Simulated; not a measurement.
# 1T-SbSeI bilayer (AA) in a perpendicular field

Aim: how the 1T-SbSeI bilayer (AA) screens a field along its normal, and what the field does to its bands. A positive field points along +c.

Main program and level: unnamed code; plane-wave DFT, PBE-D3(BJ), built-in PAW, in the first sound run; inputs show where later runs differ.

## (1) The starting structure

The cell holds 6 atoms: 2 I, 2 Sb and 2 Se. Cell: a = 4.201 Å, b = 4.201 Å, c = 49.399 Å, α = 90.0°, β = 90.0°, γ = 120.0°. Regions: layer 1: 1T-SbSeI, 3 atoms (1 I, 1 Sb and 1 Se); layer 2: 1T-SbSeI, 3 atoms (1 I, 1 Sb and 1 Se). Vacuum lies along c.

## (2) Relaxing the slab

The starting cell is a guess, so the in-plane lattice and the atoms are relaxed first, with the slab cut off from its images along the normal.

Contents of input.yaml:

```yaml
crystal:
  lattice:
    - [4.20075, 0.0, 0.0]
    - [-2.100375, 3.6379562149, 0.0]
    - [0.0, 0.0, 49.3990307072]
  atoms:
    - { symbol: I, position: [0.6666666667, 0.3333333333, 0.4068905748] }
    - { symbol: Sb, position: [0.0, 0.0, 0.4418054077] }
    - { symbol: Se, position: [0.3333333333, 0.6666666667, 0.4676107005] }
    - { symbol: I, position: [0.6666666667, 0.3333333333, 0.5323892995] }
    - { symbol: Sb, position: [0.0, 0.0, 0.5673041324] }
    - { symbol: Se, position: [0.3333333333, 0.6666666667, 0.5931094252] }
  periodic: [true, true, false]
kpoints:
  mp_grid: { grid: [12, 12, 1] }
hamiltonian:
  xc: pbe
  dispersion: d3bj
scf:
  occupations: { method: fermi_dirac, width: 0.05 }
  convergence: { dr2_threshold: 1.0e-09 }
relax:
  f_tol: 0.004
  max_steps: 90
  cell: {}
output:
  write_potential: true
  write_density: true
  volumetric_format: npy
```

On the command line:

```console
$ dft run input.yaml --threads 4 --pin off --max-ram 6144MiB --backend cpu --events-out ev --progress --plain --runs-dir out
```

Numbers of over 12 decimals in the logs are rounded to 6 here.

The program printed:

```text
Warning: relax.cell: scf.convergence.dr2_threshold = 1e-9 eV is looser than the 1.62776851471e-10 eV advised for a relaxation that steers and ends on the stress (1e-10 eV for each atom of the cell: 6, times the square of relax.cell.stress_2d_tol = 0.05 N/m over 19.2 Å (the atoms' height at the walk's start and 5 Å past either face), 2.604e-2 GPa, over a crystal's default 0.05). What an SCF threshold leaves in a stress goes as its square root, and in the free energy as the threshold itself, and one threshold admits the most on a small cell: [figures from the program's tests cut] Set scf.convergence.dr2_threshold to 1.62776851471e-10 eV or tighter. [rest of the remark cut]
Engine: dft, x86_64-unknown-linux-gnu
Pseudopotentials: kind: paw
Pseudopotential: I, paw, valence charge 17, recommended cutoff 420 eV (normal), I.paw
Pseudopotential: Sb, paw, valence charge 15, recommended cutoff 420 eV (normal), Sb.paw
Pseudopotential: Se, paw, valence charge 16, recommended cutoff 420 eV (normal), Se.paw
Functional definition: PBE
  parameter kappa = 0.804
  parameter beta = 0.066725
  exchange = pbe_x(kappa = kappa, mu = beta*pi^2/3)
  correlation = pbe_c(beta = beta)
Crystal: 6 atoms, lattice volume = 754.923 Å³
Basis set: ecut = 420 eV, 14523 PW (Γ), exchange–correlation on 60×60×720 points (8 copies of the dense FFT grid, shifted against one another)
Bands: 58, of which v1, the nominal top of the filled ones, is band 48 counted from 1 (47 counted from 0)
Symmetry: 6 space group operations
Space group: P3m1 (ITA 156), of the structure as read, at distance tolerance 9.1e-5 Å
k-points: 19 of 144 (time reversal used)
Non-local potential: I, projectors of the file, l = 0: 2, l = 1: 2, l = 2: 2, l = 3: 2
Non-local potential: Sb, projectors of the file, l = 0: 2, l = 1: 2, l = 2: 2, l = 3: 2
Non-local potential: Se, projectors of the file, l = 0: 2, l = 1: 2, l = 2: 3, l = 3: 1
PAW form: soft (Blöchl's): semilocal exchange-correlation on the pseudo side does not see the compensation charge
PAW one-centre angular grid: I, 590 points (default); XC on 64 Gauss nodes
PAW one-centre angular grid: Sb, 590 points (default); XC on 64 Gauss nodes
PAW one-centre angular grid: Se, 590 points (default); XC on 64 Gauss nodes
Initial density: superposition of atomic densities (neutral atoms: chi_scale 0, normalization atom), corrected by the library's trained network
Initial wavefunctions: pseudopotential atomic-orbital guess
Functional: x = pbe(κ = 0.804, μ = 0.219515), c = pbe(β = 0.066725)
SCF iter   1: F=—  HF=-38935.768423 eV  |F-HF|=—  |Δ(HF+E_count)|=         —  Δρ=7.73e-4  dr2=1.49e-2  ethr=1.77e-3  ⟨swp⟩=19.4  Hψ=7123  notcnv=0  defer=5
preconditioner: auto → Resta (q_TF=auto, 1.935 Å⁻¹)  ε∞=1.7  [insulator: Δε(μ)=0.357 eV  Ē_g=9.561 eV  σ=0.050 eV  W_gap=0.93  n_scr=108 (ndim 8)  ℏωp=8.1 eV  f_vac=0.741  D(μ)=0.03/eV (n_scr^D=0)  ε∞_Penn≈1.7  vacuum switching on, ρ_ref=6.6e-3 e/Å³]
SCF iter   2: F=—  HF=-38935.766750 eV  |F-HF|=—  |Δ(HF+E_count)|=   1.67e-3  Δρ=6.38e-4  dr2=2.52e-2  ethr=1.55e-5  ⟨swp⟩=4.3  Hψ=2767  notcnv=0  defer=70
preconditioner: auto → LDOS  [insulator: Δε(μ)=0.144 eV  Ē_g=9.560 eV  σ=0.050 eV  W_gap=0.51  n_scr=108 (ndim 8)  ℏωp=8.1 eV  f_vac=0.741  D(μ)=0.19/eV (n_scr^D=2)  ε∞_Penn≈1.7  β→1.0]
SCF iter   3: F=—  HF=-38935.769387 eV  |F-HF|=—  |Δ(HF+E_count)|=   2.64e-3  Δρ=6.98e-4  dr2=3.32e-2  ethr=1.55e-5  ⟨swp⟩=3.0  Hψ=1801  notcnv=0  defer=70
SCF iter   4: F=—  HF=-38935.766697 eV  |F-HF|=—  |Δ(HF+E_count)|=   2.69e-3  Δρ=3.13e-4  dr2=5.98e-3  ethr=1.55e-5  ⟨swp⟩=2.7  Hψ=1414  notcnv=0  defer=70
SCF iter   5: F=—  HF=-38935.766073 eV  |F-HF|=—  |Δ(HF+E_count)|=   6.24e-4  Δρ=8.81e-5  dr2=2.76e-4  ethr=6.23e-6  ⟨swp⟩=2.3  Hψ=1371  notcnv=0  defer=70
SCF iter   6: F=—  HF=-38935.766025 eV  |F-HF|=—  |Δ(HF+E_count)|=   4.77e-5  Δρ=2.65e-5  dr2=2.05e-5  ethr=2.88e-7  ⟨swp⟩=3.0  Hψ=1589  notcnv=0  defer=70
SCF iter   7: F=—  HF=-38935.766019 eV  |F-HF|=—  |Δ(HF+E_count)|=   5.90e-6  Δρ=9.79e-6  dr2=9.06e-7  ethr=2.14e-8  ⟨swp⟩=2.8  Hψ=1552  notcnv=0  defer=70
SCF iter   8: F=—  HF=-38935.765800 eV  |F-HF|=—  |Δ(HF+E_count)|=   2.19e-4  Δρ=2.66e-6  dr2=9.14e-8  ethr=9.44e-10  ⟨swp⟩=3.1  Hψ=2176  notcnv=0  defer=71
SCF iter   9: F=—  HF=-38935.765800 eV  |F-HF|=—  |Δ(HF+E_count)|=   8.77e-8  Δρ=7.15e-7  dr2=6.86e-9  ethr=9.52e-11  ⟨swp⟩=3.3  Hψ=1816  notcnv=0  defer=71
SCF iter  10: F=-38935.765800 eV  HF=-38935.765800 eV  |F-HF|=4.55e-9  |Δ(HF+E_count)|=   2.07e-8  Δρ=2.26e-7  dr2=3.94e-10  ethr=1.04e-12  ⟨swp⟩=9.6  Hψ=8498  notcnv=0
SCF 1 converged in 10 iterations: F = -38935.765800 eV  dr2 = 3.94e-10
  greatest PAW one-centre occupation: 1.000 electrons in one spin orbital (limit 2), on the Se atom at site 2 (counted from 0), in its partial waves of l = 2
relax step   1: F+E_penalty+E_count = -38935.76579979 eV  Δ(F+E_penalty+E_count) = +0.000e0 eV  max|allowed force component| = 1.955e0 eV/Å  Δτ_max = 0.0000 Å  P = +5.247 N/m  Ω = 754.923 Å³  fix = [c, alpha, beta]  reactions: c +0.000 N/m  (10 SCF iters, accepted)
Crystal: 6 atoms, lattice volume = 760.834 Å³
Basis set: ecut = 420 eV, 14751 PW (Γ), exchange–correlation on 60×60×720 points (8 copies of the dense FFT grid, shifted against one another)
Initial density: handed on by an earlier stage of this run
Initial wavefunctions: those handed on with the density
iter 1 solved again at ethr=5.81e-4 eV; its pass at ethr=3.10e-3 eV (dr2=5.57e-1 eV) is discarded
SCF iter   1: F=—  HF=-38936.542694 eV  |F-HF|=—  |Δ(HF+E_count)|=         —  Δρ=3.24e-3  dr2=5.76e-1  ethr=5.81e-4  ⟨swp⟩=2.8  Hψ=6689  notcnv=0
preconditioner: auto → Resta (q_TF=auto, 1.932 Å⁻¹)  ε∞=1.8  [insulator: Δε(μ)=0.655 eV  Ē_g=9.246 eV  σ=0.050 eV  W_gap=0.99  n_scr=108 (ndim 8)  ℏωp=8.1 eV  f_vac=0.734  D(μ)=0.00/eV (n_scr^D=0)  ε∞_Penn≈1.8  vacuum switching on, ρ_ref=6.2e-3 e/Å³]
SCF iter   2: F=—  HF=-38936.824877 eV  |F-HF|=—  |Δ(HF+E_count)|=   2.82e-1  Δρ=5.94e-3  dr2=4.91e0  ethr=5.81e-4  ⟨swp⟩=4.8  Hψ=3223  notcnv=0  defer=65  recentre
preconditioner: auto → LDOS  [insulator: Δε(μ)=0.454 eV  Ē_g=9.116 eV  σ=0.050 eV  W_gap=0.97  n_scr=108 (ndim 8)  ℏωp=8.1 eV  f_vac=0.734  D(μ)=0.09/eV (n_scr^D=2)  ε∞_Penn≈1.8  β→1.0]
SCF iter   3: F=—  HF=-38936.501620 eV  |F-HF|=—  |Δ(HF+E_count)|=   3.23e-1  Δρ=1.98e-3  dr2=1.54e-1  ethr=5.81e-4  ⟨swp⟩=4.6  Hψ=2299  notcnv=0  defer=59
SCF iter   4: F=—  HF=-38936.487580 eV  |F-HF|=—  |Δ(HF+E_count)|=   1.40e-2  Δρ=3.80e-4  dr2=3.66e-3  ethr=1.60e-4  ⟨swp⟩=3.6  Hψ=1809  notcnv=0  defer=62
[...]
SCF iter  11: F=—  HF=-38936.604165 eV  |F-HF|=—  |Δ(HF+E_count)|=   5.07e-8  Δρ=7.18e-7  dr2=5.89e-9  ethr=2.35e-11  ⟨swp⟩=3.1  Hψ=1999  notcnv=0  defer=60
SCF iter  12: F=—  HF=-38936.604165 eV  |F-HF|=—  |Δ(HF+E_count)|=   3.14e-9  Δρ=4.12e-7  dr2=1.64e-8  ethr=6.13e-12  ⟨swp⟩=3.0  Hψ=1939  notcnv=0  defer=60  recentre
SCF iter  13: F=—  HF=-38936.604165 eV  |F-HF|=—  |Δ(HF+E_count)|=   1.64e-9  Δρ=1.93e-7  dr2=1.02e-9  ethr=6.13e-12  ⟨swp⟩=2.4  Hψ=1264  notcnv=0  defer=60
SCF iter  14: F=-38936.604165 eV  HF=-38936.604165 eV  |F-HF|=7.35e-10  |Δ(HF+E_count)|=  1.16e-10  Δρ=8.85e-8  dr2=4.02e-11  ethr=1.04e-12  ⟨swp⟩=10.8  Hψ=6661  notcnv=0
SCF 3 converged in 14 iterations: F = -38936.604165 eV  dr2 = 4.02e-11
relax step   3: F+E_penalty+E_count = -38936.60416507 eV  Δ(F+E_penalty+E_count) = -1.176e-1 eV  max|allowed force component| = 1.516e-1 eV/Å  Δτ_max = 0.1904 Å  P = -0.848 N/m  Ω = 737.789 Å³  energy of the carried Pulay correction = +6.240e-4 eV  fix = [c, alpha, beta]  reactions: c -0.000 N/m  (14 SCF iters, accepted)
[...]
relax step   4: F+E_penalty+E_count = -38936.62556437 eV  Δ(F+E_penalty+E_count) = -2.140e-2 eV  max|allowed force component| = 8.302e-2 eV/Å  Δτ_max = 0.1316 Å  P = -0.306 N/m  Ω = 721.905 Å³  energy of the carried Pulay correction = +1.215e-3 eV  fix = [c, alpha, beta]  reactions: c -0.000 N/m  (14 SCF iters, accepted)
[...]
relax step   5: F+E_penalty+E_count = -38936.62708452 eV  Δ(F+E_penalty+E_count) = -1.520e-3 eV  max|allowed force component| = 1.877e-2 eV/Å  Δτ_max = 0.0244 Å  P = -0.047 N/m  Ω = 719.424 Å³  energy of the carried Pulay correction = +1.309e-3 eV  fix = [c, alpha, beta]  reactions: c -0.000 N/m  (10 SCF iters, accepted)
[...]
relax step   6: F+E_penalty+E_count = -38936.62715591 eV  Δ(F+E_penalty+E_count) = -7.139e-5 eV  max|allowed force component| = 1.246e-3 eV/Å  Δτ_max = 0.0063 Å  P = -0.004 N/m  Ω = 719.167 Å³  energy of the carried Pulay correction = +1.319e-3 eV  fix = [c, alpha, beta]  reactions: c -0.000 N/m  (9 SCF iters, accepted)
Initial wavefunctions: pseudopotential atomic-orbital guess (no wavefunctions were taken with the density)
iter 1 solved again at ethr=2.92e-6 eV; its pass at ethr=3.10e-3 eV (dr2=2.81e-3 eV) is discarded
SCF iter   1: F=—  HF=-38936.625872 eV  |F-HF|=—  |Δ(HF+E_count)|=         —  Δρ=2.04e-5  dr2=5.49e-7  ethr=2.92e-6  ⟨swp⟩=4.9  Hψ=10040  notcnv=0
eigensolver tolerance schedule: the retry pair's looser diagonalisation over-reported the residual by 5112.95 of it (diagonalisation noise at an unbounded share of the residual, at the tolerance the schedule requests for it); recorded, not acted on — ethr = c·dr2/N_el stays at c = 1.0e-1
preconditioner: auto → Resta (q_TF=auto, 1.950 Å⁻¹)  ε∞=1.8  [insulator: Δε(μ)=1.219 eV  Ē_g=9.193 eV  σ=0.050 eV  W_gap=1.00  n_scr=108 (ndim 8)  ℏωp=8.3 eV  f_vac=0.721  D(μ)=0.00/eV (n_scr^D=0)  ε∞_Penn≈1.8  vacuum switching on, ρ_ref=6.1e-3 e/Å³]
SCF iter   2: F=—  HF=-38936.625902 eV  |F-HF|=—  |Δ(HF+E_count)|=   2.96e-5  Δρ=9.77e-6  dr2=2.31e-7  ethr=5.72e-10  ⟨swp⟩=4.7  Hψ=3312  notcnv=0
SCF iter   3: F=—  HF=-38936.625902 eV  |F-HF|=—  |Δ(HF+E_count)|=   1.84e-7  Δρ=4.78e-6  dr2=6.80e-8  ethr=2.40e-10  ⟨swp⟩=3.8  Hψ=2397  notcnv=0
SCF iter   4: F=—  HF=-38936.625902 eV  |F-HF|=—  |Δ(HF+E_count)|=   7.77e-8  Δρ=2.08e-6  dr2=2.25e-7  ethr=7.08e-11  ⟨swp⟩=2.2  Hψ=1620  notcnv=0  recentre
SCF iter   5: F=—  HF=-38936.625902 eV  |F-HF|=—  |Δ(HF+E_count)|=   9.94e-9  Δρ=1.16e-6  dr2=4.86e-8  ethr=7.08e-11  ⟨swp⟩=2.9  Hψ=1436  notcnv=0
SCF iter   6: F=—  HF=-38936.625902 eV  |F-HF|=—  |Δ(HF+E_count)|=  4.37e-11  Δρ=3.79e-7  dr2=2.04e-9  ethr=5.06e-11  ⟨swp⟩=2.0  Hψ=1373  notcnv=0
SCF iter   7: F=—  HF=-38936.625902 eV  |F-HF|=—  |Δ(HF+E_count)|=  2.40e-10  Δρ=2.70e-7  dr2=2.98e-9  ethr=1.04e-12  ⟨swp⟩=17.3  Hψ=7673  notcnv=0
SCF iter   8: F=-38936.625902 eV  HF=-38936.625902 eV  |F-HF|=1.02e-9  |Δ(HF+E_count)|=  1.82e-10  Δρ=7.42e-8  dr2=2.95e-11  ethr=1.04e-12  ⟨swp⟩=7.6  Hψ=6073  notcnv=0
SCF 7 converged in 8 iterations: F = -38936.625902 eV  dr2 = 2.95e-11
relax step   7: F+E_penalty+E_count = -38936.62590226 eV  Δ(F+E_penalty+E_count) = +1.254e-3 eV  max|allowed force component| = 1.298e-3 eV/Å  Δτ_max = 0.0000 Å  P = -0.005 N/m  Ω = 719.167 Å³  fix = [c, alpha, beta]  reactions: c -0.000 N/m  stress off target by 5.21e-3 N/m on what of the cell is left free  SCF on the basis re-selected at this cell (its energy is not comparable with the rows above)  (8 SCF iters)
basis re-selected at this cell: Δ(F+E_penalty+E_count) = +1.254e-3 eV, ΔP = -0.001 N/m vs the last step (what re-selecting the basis moved, of the pressure what is left beyond the Pulay correction that the steps carried, after the strain that the cell walked since its last selection, with what the two solves' SCF thresholds leave and, on support functions, any second-order correction that the steps lacked; it is no m [...]
SCF converged after 8 iterations
Free energy (F): -38936.625902 eV
Harris-Foulkes:  -38936.625902 eV  (|F-HF|=1.02e-9)
Internal energy: -38936.625902 eV  (E = F + TS)
E sigma→0 (E₀):  -38936.625902 eV
Entropy (-TS):   -0.000000 eV (-0.000 meV/atom)
Fermi energy:    -4.797391 eV
--- Per-component energies (eV) ---
  E_band       = -3135.082034
  E_kinetic    = 1024.868071
  E_local      = -478128.867191  (includes V_loc(G=0)·N_el)
  E_nonlocal   = -652.066694
  E_hartree    = 238319.785427
  E_xc         = -740.589005
  E_vxc        = -644.437931  (∫ρ·V_xc dr)
  E_paw        = -22600.195198  (= ΣΔE_a)
  E_vpaw       = -1374.147657  (= ΣTr[D̂ρ^β])
  E_aug_tail   = -0.001224  (compensation charges beyond the density's cutoff)
  E_ewald      = 223842.339361
  E_disp       = -1.899449  (pairwise vdW)
  E_smearing   = -0.000000  (= −TS)
  E_closure    = 0.000000  (closes the sum)
  Σ components = -38936.625902   (vs F -38936.625902, Δ=0.00e0)
--- Forces (eV/Å), atoms counted from 1 ---
  atom   1  I     -0.00000000    -0.00000000     0.00031987
  atom   2  Sb     0.00000000    -0.00000000    -0.00025636
  atom   3  Se     0.00000000     0.00000000    -0.00008998
  atom   4  I      0.00000000    -0.00000000     0.00119719
  atom   5  Sb     0.00000000    -0.00000000    -0.00129795
  atom   6  Se     0.00000000     0.00000000     0.00012677
  max |Σ_I F_I| component: 4.52e-7 eV/Å
--- 2D stress c σ (N/m, compression-positive) ---
       -0.005211       0.000000      -0.000000
        0.000000      -0.005211      -0.000000
       -0.000000      -0.000000      -0.000000
  P = ½ c Tr σ = -0.0052 N/m
--- Band table (eV; the first three rows and the last of 19) ---
  k-point 0: bands = [... 44 lower, -6.3176, -6.2918, -6.2918, -5.7392, -4.2473, -4.0314, -3.5496, -3.5496, ... 6 higher]
  k-point 1: bands = [... 44 lower, -6.4238, -6.2916, -5.8969, -5.5166, -4.0956, -3.9102, -3.4577, -3.4361, ... 6 higher]
  k-point 2: bands = [... 44 lower, -6.4903, -6.3319, -5.7088, -5.4975, -4.0133, -3.6858, -3.1703, -3.0346, ... 6 higher]
  k-point 18: bands = [... 44 lower, -7.0638, -7.0186, -6.4149, -5.9394, -3.0012, -2.9255, -2.2948, -2.2886, ... 6 higher]
  the weakly bound empty levels are not read free of the cell's end (no_gap_told)
--- Relaxed structure (6 steps of the walk, 6 accepted, 1 SCFs on fresh bases) ---
  F+E_penalty+E_count = -38936.62590226 eV   max|allowed force component| = 1.298e-3 eV/Å   (the final SCF, on the basis selected at the relaxed cell)
  cell:  # Å, volume = 719.1675 Å³
    - [4.100063, 0, 0]
    - [-2.050031, 3.550758, 0]
    - [0, 0, 49.3990307072]
  atoms:
    - { symbol: I, position: [0.666667, 0.333333, 0.396021] }
    - { symbol: Sb, position: [0, 0, 0.438826] }
    - { symbol: Se, position: [0.333333, 0.666667, 0.469041] }
    - { symbol: I, position: [0.666667, 0.333333, 0.529805] }
    - { symbol: Sb, position: [0, 0, 0.572635] }
    - { symbol: Se, position: [0.333333, 0.666667, 0.602782] }
```

The job ended after 91 s (4 threads of Intel Xeon 6975P-C (Granite Rapids), shared host; peak memory 1.7 GiB).

Relaxation path:

```tsv
step	energy less that of the first step (eV)	largest force component (eV/Å)	volume (Å³)
1	0.0000	1.9552	754.92
2	-0.7208	0.4915	760.83
3	-0.8384	0.1516	737.79
4	-0.8598	0.0830	721.90
5	-0.8613	0.0188	719.42
6	-0.8614	0.0012	719.17
7*	-0.8601	0.0013	719.17
```

Relaxation steps marked * repeat the geometry before them on a plane-wave basis chosen anew for their cell, so energy and pressure can jump there.

Forces are held to the 6 operations that the run works with; a distortion that breaks them can't arise in this run.

```tsv
cell as run	before	after	change
a (Å)	4.201	4.100	-2.4 %
b (Å)	4.201	4.100	-2.4 %
```

The atoms that moved most (Å, along periodic axes as changes of fractional coordinates times the final cell, across vacuum about the mean position):

```tsv
atom	dx	dy	dz	length
I1	0.000	0.000	-0.537	0.537
Se6	0.000	0.000	0.478	0.478
Sb5	0.000	0.000	0.263	0.263
Sb2	0.000	0.000	-0.147	0.147
I4	0.000	0.000	-0.128	0.128
Se3	0.000	0.000	0.071	0.071
```

Final coordinates:

```xyz
6
Lattice="4.1001 0.0000 0.0000 -2.0500 3.5508 0.0000 0.0000 0.0000 49.3990" Properties=species:S:1:pos:R:3
I     2.0500    1.1836   19.5630
Sb    0.0000    0.0000   21.6776
Se    0.0000    2.3672   23.1702
I     2.0500    1.1836   26.1719
Sb    0.0000    0.0000   28.2876
Se    0.0000    2.3672   29.7768
```

The lattice constant a goes from 4.201 to 4.100 Å.

(Continued in part 2 of 3.)

[Logs are printed without paths, hosts, clocks, repeated set-up lines and the standing remarks that a program may print on its own settings, such as how far it seeks lower states.]

[Hosts, paths, dates, database ids (printed as entryN), source tags and the programs' standing remarks are cut or masked in the printed files.]

[Maps of the electrostatic potential energy from the program leave out the sawtooth potential of an applied field or a dipole correction, so their vacuum need not be flat; planar profiles and work functions include it.]
